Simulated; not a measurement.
# Simulated STM of Au(110)-(1x2) missing row, part 2 of 3

Aim: Tersoff-Hamann images and vacuum spectra of Au(110)-(1x2) missing row.

Plane-wave DFT, PBE, built-in PAW (the session's first sound run).

So far, work function, upper face (eV): step 2 (relaxation) 5.08.

## Step 3: Images and spectra

This step: plane-wave DFT, PBE, built-in PAW; Tersoff-Hamann images.

In the Tersoff-Hamann model the current follows the density of the states between the Fermi level and the bias, at the tip's place. That density is a faint tail, so the mesh is dense, empty bands are added and converged tightly, and narrow windows give the spectrum.

The input, input.yaml:

```yaml
crystal:
  lattice:
    - [8.16, 0.0, 0.0]
    - [0.0, 2.8849956672, 0.0]
    - [0.0, 0.0, 22.7699913345]
  atoms:
    - { symbol: Au, position: [0.0, 0.0, 0.3732983415] }
    - { symbol: Au, position: [0.5, 0.0, 0.3732983415] }
    - { symbol: Au, position: [0.25, 0.5, 0.4366491707] }
    - { symbol: Au, position: [0.75, 0.5, 0.4366491707] }
    - { symbol: Au, position: [0.0, 0.0, 0.5019797835] }
    - { symbol: Au, position: [0.5, 0.0, 0.5108764676] }
    - { symbol: Au, position: [0.2557972853, 0.5, 0.5730355317] }
    - { symbol: Au, position: [0.7442027147, 0.5, 0.5730355317] }
    - { symbol: Au, position: [0.0, 0.0, 0.628563139] }
kpoints:
  mp_grid: { grid: [8, 20, 1] }
hamiltonian:
  xc: pbe
scf:
  occupations: { method: fermi_dirac, width: 0.05 }
  convergence: { dr2_threshold: 1.0e-09 }
  n_extra_bands: 20
efield:
  axis: 3
  dipole_correction: true
  ramp_position: 0.97
  ramp_width: 0.06
output:
  band_densities:
    - { e_range: [-0.1, 0] }
    - { e_range: [-0.5, 0] }
    - { e_range: [-1.0, 0] }
    - { e_range: [0, 0.1] }
    - { e_range: [0, 0.5] }
    - { e_range: [0, 1.0] }
    - { e_range: [-2.0, -1.8] }
    - { e_range: [-1.8, -1.6] }
    - { e_range: [-1.6, -1.4] }
    - { e_range: [-1.4, -1.2] }
    - { e_range: [-1.2, -1.0] }
    - { e_range: [-1.0, -0.8] }
    - { e_range: [-0.8, -0.6] }
    - { e_range: [-0.6, -0.4] }
    - { e_range: [-0.4, -0.2] }
    - { e_range: [-0.2, 0.0] }
    - { e_range: [0.0, 0.2] }
    - { e_range: [0.2, 0.4] }
    - { e_range: [0.4, 0.6] }
    - { e_range: [0.6, 0.8] }
    - { e_range: [0.8, 1.0] }
    - { e_range: [1.0, 1.2] }
    - { e_range: [1.2, 1.4] }
    - { e_range: [1.4, 1.6] }
    - { e_range: [1.6, 1.8] }
    - { e_range: [1.8, 2.0] }
  band_residual_tolerance: 0.0001
  dos: { projected: true, e_range: [-5, 4] }
  write_potential: true
  write_density: true
  volumetric_format: npy
```

Command:

```sh
$ dft run input.yaml --threads 4 --pin off --max-ram 6144MiB --backend cpu --events-out ev --progress --plain --runs-dir out
```

Numbers of over 12 decimals in the logs are rounded to 6 here.

What it wrote:

```text
[...]
Crystal: 9 atoms, lattice volume = 536.041 Å³
Basis set: ecut = 420 eV, 10507 PW (Γ)
Bands: 106, of which v1, the nominal top of the filled ones, is band 86 counted from 1 (85 counted from 0)
Symmetry: 4 space group operations
[...]
k-points: 55 of 160
[...]
SCF iter   1: F=—  HF=-118341.366752 eV  |F-HF|=—  |Δ(HF+E_count)|=         —  Δρ=1.80e-3  dr2=1.06e-1  ethr=1.77e-3  p=-0.004 e·Å  D=-1.41e-3 V/Å  ΔV_dip=0.03 eV  dr2_dipole=2.82e-4  V_vac-E_F(+/−)=4.79/4.76 eV  ⟨swp⟩=7.3  Hψ=24352  notcnv=0  defer=329
[...]
SCF iter  10: F=-118341.379633 eV  HF=-118341.379633 eV  |F-HF|=8.73e-11  |Δ(HF+E_count)|=   2.79e-9  Δρ=1.58e-7  dr2=1.35e-10  ethr=1.00e-12  p=-0.008 e·Å  D=-2.83e-3 V/Å  ΔV_dip=0.06 eV  dr2_dipole=5.54e-12  V_vac-E_F(+/−)=5.11/5.05 eV  ⟨swp⟩=22.1  Hψ=28344  notcnv=0
SCF 1 converged in 10 iterations: F = -118341.379633 eV  dr2 = 1.35e-10
[...]
SCF converged after 10 iterations
Free energy (F): -118341.379633 eV
[...]
Internal energy: -118341.360009 eV  (E = F + TS)
E sigma→0 (E₀):  -118341.369821 eV
Entropy (-TS):   -0.019624 eV (-2.180 meV/atom)
Fermi energy:    2.189567 eV
Dipole field:    D = -0.002836 V/Å  (p = -0.008401 e·Å, saw-weighted, corrected)
Work function:   Φ+ = 5.1131 eV   Φ− = 5.0485 eV
[...]
--- Band table (eV; the first three rows and the last of 55) ---
  k-point 0: bands = [... 82 lower, 0.5034, 0.5384, 0.6050, 0.8107, 1.2380, 1.4086, 2.8644, 2.9267, ... 16 higher]
  k-point 1: bands = [... 82 lower, 0.3982, 0.5578, 0.7027, 0.7360, 1.4002, 1.5171, 2.9828, 3.0587, ... 16 higher]
  k-point 2: bands = [... 82 lower, 0.4412, 0.5056, 0.5950, 0.9234, 1.7149, 1.7763, 3.1418, 3.5363, ... 16 higher]
  k-point 54: bands = [... 82 lower, 2.7867, 2.8260, 2.8308, 3.9587, 4.0132, 4.3453, 4.4926, 5.6297, ... 16 higher]
--- Band densities, each state counted as filled ---
  window                                       electrons  max residual (eV)  cut levels
  e_range: [-0.1, 0]                            0.250000             4.0e-6           0
  e_range: [-0.5, 0]                            1.650000             4.0e-6           0
  e_range: [-1, 0]                              2.912500             4.0e-6           0
  e_range: [0, 0.1]                             0.175000             1.6e-5           0
  e_range: [0, 0.5]                             1.412500             2.2e-5           0
  e_range: [0, 1]                               3.000000             4.7e-5           0
  e_range: [-2, -1.8]                           3.975000             2.5e-6           0
  e_range: [-1.8, -1.6]                         4.662500             2.4e-6           0
  e_range: [-1.6, -1.4]                         1.862500             2.8e-6           0
  e_range: [-1.4, -1.2]                         0.612500             1.5e-6           0
  e_range: [-1.2, -1]                           0.562500             1.5e-6           0
  e_range: [-1, -0.8]                           0.637500             1.4e-6           0
  e_range: [-0.8, -0.6]                         0.425000             1.4e-6           0
  e_range: [-0.6, -0.4]                         0.675000             2.3e-6           0
  e_range: [-0.4, -0.2]                         0.575000             2.7e-6           0
  e_range: [-0.2, 0]                            0.600000             4.0e-6           0
  e_range: [0, 0.2]                             0.375000             2.2e-5           0
  e_range: [0.2, 0.4]                           0.725000             2.2e-5           0
  e_range: [0.4, 0.6]                           0.625000             2.2e-5           0
  e_range: [0.6, 0.8]                           0.650000             3.7e-5           0
  e_range: [0.8, 1]                             0.625000             4.7e-5           0
  e_range: [1, 1.2]                             0.700000             2.2e-5           0
  e_range: [1.2, 1.4]                           0.562500             3.3e-5           0
  e_range: [1.4, 1.6]                           0.687500             2.8e-5           0
  e_range: [1.6, 1.8]                           0.787500             2.6e-5           0
  e_range: [1.8, 2]                             0.462500             2.0e-5           0
```

It took 3.7 min on 4 threads of Arm Neoverse N1, shared host; peak memory 3.4 GiB; 15 min of CPU time.

Numbers from this step:

```yaml
energy_at_zero_smearing: -118341.3698 eV
work_function_upper_face: 5.113 eV
work_function_lower_face: 5.049 eV
dipole_along_the_normal: -0.008401 e·Å
decay_constant_at_minus_0p1_v: 1.247 Å⁻¹
decay_constant_at_minus_0p5_v: 1.271 Å⁻¹
decay_constant_at_minus_1_v: 1.277 Å⁻¹
decay_constant_at_plus_0p1_v: 1.286 Å⁻¹
decay_constant_at_plus_0p5_v: 1.235 Å⁻¹
decay_constant_at_plus_1_v: 1.164 Å⁻¹
step_between_the_vacuum_levels: 0.06457 eV
```

Tip height over the top atom over a1 and a2. Constant current at the density 2.975e-06 e/Å^3, sample bias +1 V.

Values in Å, 12 rows by 16 columns, each cell a mean:
```
4.83 4.79 4.70 4.56 4.37 4.12 3.83 3.55 3.46 3.67 3.97 4.24 4.47 4.63 4.75 4.82
4.83 4.79 4.70 4.56 4.37 4.12 3.83 3.55 3.47 3.67 3.97 4.24 4.46 4.63 4.75 4.81
4.83 4.79 4.70 4.56 4.36 4.12 3.83 3.55 3.47 3.67 3.96 4.24 4.46 4.63 4.75 4.81
4.82 4.78 4.69 4.55 4.36 4.11 3.82 3.55 3.47 3.67 3.96 4.23 4.46 4.63 4.74 4.81
4.82 4.78 4.69 4.55 4.36 4.11 3.82 3.55 3.47 3.67 3.96 4.23 4.45 4.62 4.74 4.81
4.82 4.78 4.69 4.55 4.35 4.11 3.82 3.55 3.47 3.67 3.96 4.23 4.45 4.62 4.74 4.80
4.82 4.78 4.69 4.55 4.35 4.11 3.82 3.55 3.47 3.67 3.96 4.23 4.45 4.62 4.74 4.81
4.82 4.78 4.69 4.55 4.36 4.11 3.82 3.55 3.47 3.67 3.96 4.23 4.45 4.62 4.74 4.81
4.82 4.79 4.70 4.56 4.36 4.11 3.83 3.55 3.47 3.67 3.96 4.23 4.46 4.63 4.74 4.81
4.83 4.79 4.70 4.56 4.37 4.12 3.83 3.55 3.47 3.67 3.97 4.24 4.46 4.63 4.75 4.81
4.83 4.79 4.70 4.56 4.37 4.12 3.83 3.55 3.47 3.67 3.97 4.24 4.46 4.63 4.75 4.82
4.83 4.79 4.70 4.56 4.37 4.12 3.83 3.55 3.46 3.67 3.97 4.24 4.47 4.64 4.75 4.82
```
Columns: a1 from 0 to 0.967; rows upwards: a2 from 0 to 0.95.

Tip height over the top atom over a1 and a2. Constant current at the density 6.854e-06 e/Å^3, sample bias -0.1 V.

Values in Å, 12 rows by 16 columns, each cell a mean:
```
3.29 3.26 3.18 3.06 2.90 2.70 2.47 2.27 2.21 2.35 2.58 2.79 2.98 3.12 3.22 3.28
3.29 3.26 3.18 3.06 2.90 2.70 2.47 2.27 2.21 2.36 2.58 2.79 2.98 3.12 3.22 3.28
3.29 3.26 3.18 3.06 2.90 2.70 2.48 2.28 2.22 2.36 2.58 2.80 2.98 3.12 3.22 3.28
3.29 3.25 3.18 3.06 2.90 2.70 2.48 2.28 2.23 2.37 2.58 2.80 2.98 3.12 3.22 3.27
3.29 3.25 3.18 3.06 2.90 2.70 2.48 2.29 2.23 2.37 2.59 2.80 2.98 3.12 3.22 3.27
3.29 3.25 3.18 3.06 2.90 2.70 2.48 2.29 2.23 2.37 2.59 2.80 2.97 3.12 3.22 3.27
3.29 3.25 3.18 3.06 2.90 2.70 2.48 2.29 2.23 2.37 2.59 2.80 2.98 3.12 3.22 3.27
3.29 3.25 3.18 3.06 2.90 2.70 2.48 2.29 2.23 2.37 2.58 2.80 2.98 3.12 3.22 3.27
3.29 3.25 3.18 3.06 2.90 2.70 2.48 2.28 2.22 2.36 2.58 2.80 2.98 3.12 3.22 3.28
3.29 3.26 3.18 3.06 2.90 2.70 2.47 2.27 2.21 2.36 2.58 2.80 2.98 3.12 3.22 3.28
3.29 3.26 3.18 3.06 2.90 2.70 2.47 2.27 2.21 2.36 2.58 2.79 2.98 3.12 3.22 3.28
3.29 3.26 3.18 3.06 2.90 2.70 2.47 2.27 2.21 2.35 2.58 2.79 2.98 3.12 3.22 3.28
```
Columns: a1 from 0 to 0.967; rows upwards: a2 from 0 to 0.95.

Tip height over the top atom over a1 and a2. Constant current at the density 1.660e-07 e/Å^3, sample bias -0.1 V.

Ten even steps from '_' (3.88 Å) to '@' (4.75 Å):
```
@@@@@@@@@@%%####**++==--::..______..::--==++**####%%@@@@@@@@
@@@@@@@@@@%%####**++==--::..______..::--==++**####%%@@@@@@@@
@@@@@@@@@@%%%%##**++==--::..______..::--==++**##%%%%@@@@@@@@
@@@@@@@@@@%%%%##**++==--::..______..::--==++**##%%%%@@@@@@@@
@@@@@@@@@@%%%%##**++==--::..______..::--==++**##%%%%@@@@@@@@
@@@@@@@@@@%%%%##**++==--::..______..::--==++**##%%%%@@@@@@@@
@@@@@@@@@@%%%%##**++==--::..______..::--==++**##%%%%@@@@@@@@
@@@@@@@@@@%%%%##**++==--::..______..::--==++**##%%%%@@@@@@@@
@@@@@@@@@@%%%%##**++==--::..______..::--==++**##%%%%@@@@@@@@
@@@@@@@@@@%%%%##**++==--::..______..::--==++**##%%%%@@@@@@@@
@@@@@@@@@@%%%%##**++==--::..______..::--==++**##%%%%@@@@@@@@
@@@@@@@@@@%%%%##**++==--::..______..::--==++**##%%%%@@@@@@@@
@@@@@@@@@@%%%%##**++==--::..______..::--==++**##%%%%@@@@@@@@
@@@@@@@@@@%%%%##**++==--::..______..::--==++**##%%%%@@@@@@@@
@@@@@@@@@@%%%%##**++==--::..______..::--==++**##%%%%@@@@@@@@
@@@@@@@@@@%%%%##**++==--::..______..::--==++**##%%%%@@@@@@@@
@@@@@@@@@@%%%%##**++==--::..______..::--==++**##%%%%@@@@@@@@
@@@@@@@@@@%%####**++==--::..______..::--==++**####%%@@@@@@@@
@@@@@@@@@@%%####**++==--::..______..::--==++**####%%@@@@@@@@
@@@@@@@@@@%%####**++==--::..______..::--==++**####%%@@@@@@@@
```
Columns: a1 from 0 to 0.967; rows upwards: a2 from 0 to 0.95.

Tip height over the top atom over a1 and a2. Constant current at the density 8.496e-07 e/Å^3, sample bias -0.5 V.

Ten even steps from '0' (3.85 Å) to '9' (4.77 Å):
```
999988766532100000123566788999
999988766532100000123566788999
999988766532100000123566788999
999988766532100000123566788999
999988765432100000123456788999
999988765432100000123456788999
999988765432100000123456788999
999988765432100000123456788999
999988765432100000123456788999
999988765432100000123456788999
999988765432100000123456788999
999988765432100000123456788999
999988765432100000123456788999
999988765432100000123456788999
999988765432100000123456788999
999988766532100000123566788999
999988766532100000123566788999
999988766532100000123566788999
999988766532100000123566788999
999998766532100000123566789999
```
Columns: a1 from 0 to 0.967; rows upwards: a2 from 0 to 0.95.

Density over a1 and a2. Constant height 4.5 Å over the top atom, sample bias -1 V.

Ten even steps from '_' (0.34 × 1e-6 e/Å³) to '@' (3.99 × 1e-6 e/Å³):
```
@@@@@@%%##++==--::....__________________....::--==++##%%@@@@
@@@@@@%%##++==--::....__________________....::--==++##%%@@@@
@@@@@@%%##++==--::....__________________....::--==++##%%@@@@
@@@@@@%%##++==--::....__________________....::--==++##%%@@@@
@@@@%%%%##++==--::....__________________....::--==++##%%%%@@
@@@@%%%%**++==--::....__________________....::--==++**%%%%@@
@@@@%%%%**++==--::....__________________....::--==++**%%%%@@
@@@@%%##**++==--::....__________________....::--==++**##%%@@
@@@@%%##**++==--::....__________________....::--==++**##%%@@
@@@@%%##**++==--::....__________________....::--==++**##%%@@
@@@@%%##**++==--::....__________________....::--==++**##%%@@
@@@@%%##**++==--::....__________________....::--==++**##%%@@
@@@@%%%%**++==--::....__________________....::--==++**%%%%@@
@@@@%%%%**++==--::....__________________....::--==++**%%%%@@
@@@@%%%%##++==--::....__________________....::--==++##%%%%@@
@@@@@@%%##++==--::....__________________....::--==++##%%@@@@
@@@@@@%%##++==--::....__________________....::--==++##%%@@@@
@@@@@@%%##++==--::....__________________....::--==++##%%@@@@
@@@@@@%%##++==--::....__________________....::--==++##%%@@@@
@@@@@@%%##++==--::....__________________....::--==++##%%@@@@
```
Columns: a1 from 0 to 0.967; rows upwards: a2 from 0 to 0.95.

Local density of states 4 A over the top atom against energy, zero at the Fermi level; values in e/(Å³ eV):

```csv
energy (eV),mean over the cell,over Au (atom 9)
-1.90,1.7e-6,4.9e-6
-1.70,2.0e-6,6.7e-6
-1.50,2.7e-6,7.9e-6
-1.30,2.8e-6,7.6e-6
-1.10,6.9e-6,1.9e-5
-0.90,9.2e-6,2.4e-5
-0.70,5.6e-6,1.3e-5
-0.50,5.3e-6,1.3e-5
-0.30,5.8e-6,1.3e-5
-0.10,6.7e-6,1.4e-5
-0.05,5.8e-6,1.1e-5
0.05,2.0e-6,4.5e-6
0.10,3.2e-6,7.4e-6
0.30,1.0e-5,2.4e-5
0.50,4.2e-6,1.0e-5
0.70,1.8e-5,4.3e-5
0.90,1.3e-5,3.0e-5
1.10,5.8e-5,1.4e-4
1.30,3.2e-5,7.5e-5
1.50,5.1e-5,1.3e-4
1.70,5.2e-5,1.2e-4
1.90,5.3e-5,1.3e-4
```

States from 0 to 0.5 eV. The planar mean of the window's density by height over the top atom:

```csv
height over the top atom (Å),planar mean of the window's density (e/Å³)
1.50,1.0e-3
1.75,5.9e-4
2.00,3.4e-4
2.25,1.9e-4
2.50,1.1e-4
2.75,6.1e-5
3.00,3.4e-5
3.25,1.8e-5
3.50,1.0e-5
3.75,5.4e-6
4.00,2.9e-6
4.25,1.6e-6
4.50,8.4e-7
4.75,4.5e-7
5.00,2.4e-7
5.25,1.3e-7
5.50,7.0e-8
5.75,3.7e-8
6.00,2.0e-8
6.25,1.1e-8
6.50,5.9e-9
6.75,3.2e-9
```

Projected DOS per atom over height of the atomic layer and energy from the Fermi level. Layers: Au2 Au2 Au2 Au2 Au from below.

Values in states/eV, 22 rows by 5 columns, each cell a mean:
```
0.15 0.17 0.24 0.19 0.19
0.11 0.17 0.19 0.14 0.10
0.12 0.11 0.11 0.13 0.11
0.17 0.17 0.16 0.18 0.17
0.13 0.14 0.13 0.14 0.13
0.23 0.24 0.22 0.22 0.23
0.27 0.26 0.22 0.24 0.29
0.29 0.26 0.24 0.23 0.28
0.30 0.28 0.27 0.27 0.25
0.30 0.27 0.28 0.27 0.26
0.33 0.27 0.28 0.29 0.29
0.33 0.26 0.30 0.26 0.34
0.34 0.26 0.30 0.27 0.40
1.52 1.30 1.50 1.38 1.64
3.30 2.46 2.15 2.37 2.66
3.79 2.27 1.81 3.57 2.88
2.90 2.00 1.91 2.82 2.70
3.03 1.84 2.39 1.97 3.20
2.49 1.86 2.13 2.39 2.80
2.31 2.15 2.50 2.47 2.47
2.06 2.61 2.06 2.08 1.79
1.55 2.67 1.85 1.69 1.70
```
Columns: height of the atomic layer (Å) from 8.5 to 14.3 (not evenly spaced); rows upwards: energy from the Fermi level (eV) from -4.97 to 3.92.

Band density in the ca plane at fractional y = 0.000, with atoms of Au within 0.2 Å of it.

Values in units of 1e-3 Å⁻³, 12 rows by 16 columns, each cell a mean:
```
0.0 0.0 0.0 0.3 1.9 3.1 0.6 2.3 3.9 1.3 1.9 4.2 1.0 0.1 0.0 0.0
0.0 0.0 0.0 0.2 0.9 0.9 0.4 0.6 1.0 0.7 0.9 1.5 0.6 0.1 0.0 0.0
0.0 0.0 0.0 0.1 0.4 0.6 0.7 0.7 0.5 0.7 1.4 1.2 0.3 0.0 0.0 0.0
0.0 0.0 0.0 0.2 0.6 0.7 0.6 0.8 0.6 0.8 1.2 0.8 0.2 0.0 0.0 0.0
0.0 0.0 0.0 0.4 1.7 1.2 0.4 1.3 1.5 0.8 0.7 0.4 0.1 0.0 0.0 0.0
0.0 0.0 0.1 0.7 3.2 5.8 1.1 1.9 4.1 1.6 0.4 0.2 0.0 0.0 0.0 0.0
0.0 0.0 0.1 0.7 2.9 3.8 0.8 1.9 3.0 1.4 0.4 0.2 0.1 0.0 0.0 0.0
0.0 0.0 0.0 0.3 1.3 0.9 0.5 1.1 1.2 0.7 0.8 0.5 0.1 0.0 0.0 0.0
0.0 0.0 0.0 0.1 0.5 0.6 0.6 0.8 0.5 0.8 1.3 0.9 0.2 0.0 0.0 0.0
0.0 0.0 0.0 0.1 0.5 0.6 0.6 0.6 0.5 0.7 1.3 1.3 0.4 0.1 0.0 0.0
0.0 0.0 0.0 0.2 1.2 1.1 0.4 0.9 1.5 0.9 0.8 1.8 0.7 0.1 0.0 0.0
0.0 0.0 0.0 0.4 2.0 4.4 0.8 2.4 5.0 1.3 2.7 5.5 1.1 0.1 0.0 0.0
```
Columns run along c (16.0 Å, from fractional 0.15 to 0.85 of the cell), rows up along a (8.2 Å). Atoms in or near the plane, at fractional coordinates: Au at (0.37, 0.00), Au at (0.37, 0.50), Au at (0.50, 0.00), Au at (0.51, 0.50), Au at (0.63, 0.00).

Band density in the ca plane at fractional y = 0.000, with atoms of Au within 0.2 Å of it.

Ten steps, logarithmic in the rise over the least value, from '0' (0.000 Å⁻³) to '9' (0.065 Å⁻³), each cell a mean:
```
00000000134677897524789986425898775321000000
00000000124577776324577775324677765321000000
00000000123456654333455554333456654210000000
00000000012345544444444444444555543210000000
00000000012234444444444334455554432100000000
00000000012233444444443334455554321100000000
00000000012344444444444444455544321000000000
00000000123455554344444444444443211000000000
00000000124567665333456665444332210000000000
00000000134677887433578887543322110000000000
00000001134677998533578997543221100000000000
00000000134677897533578987543322100000000000
00000000124577776433567776443332110000000000
00000000123566654334455554444433210000000000
00000000112345544444444444455543211000000000
00000000012334444444444334455544321100000000
00000000012233444444443334455554432100000000
00000000012344444444444434445555432110000000
00000000113455554334444444344455553210000000
00000000123567665333566665333566664311000000
00000000124677787424688886425788765321000000
00000000134677998534789986426899775421000000
```
Columns run along c (16.0 Å, from fractional 0.15 to 0.85 of the cell), rows up along a (8.2 Å). Atoms in or near the plane, at fractional coordinates: Au at (0.37, 0.00), Au at (0.37, 0.50), Au at (0.50, 0.00), Au at (0.51, 0.50), Au at (0.63, 0.00).

[end of part 2 of 3]

[Logs are printed without paths, hosts, clocks, repeated set-up lines and the standing remarks that a program may print on its own settings, such as how far it seeks lower states.]

[Hosts, paths, dates, database ids (printed as entryN), source tags and the programs' standing remarks are cut or masked in the printed files.]
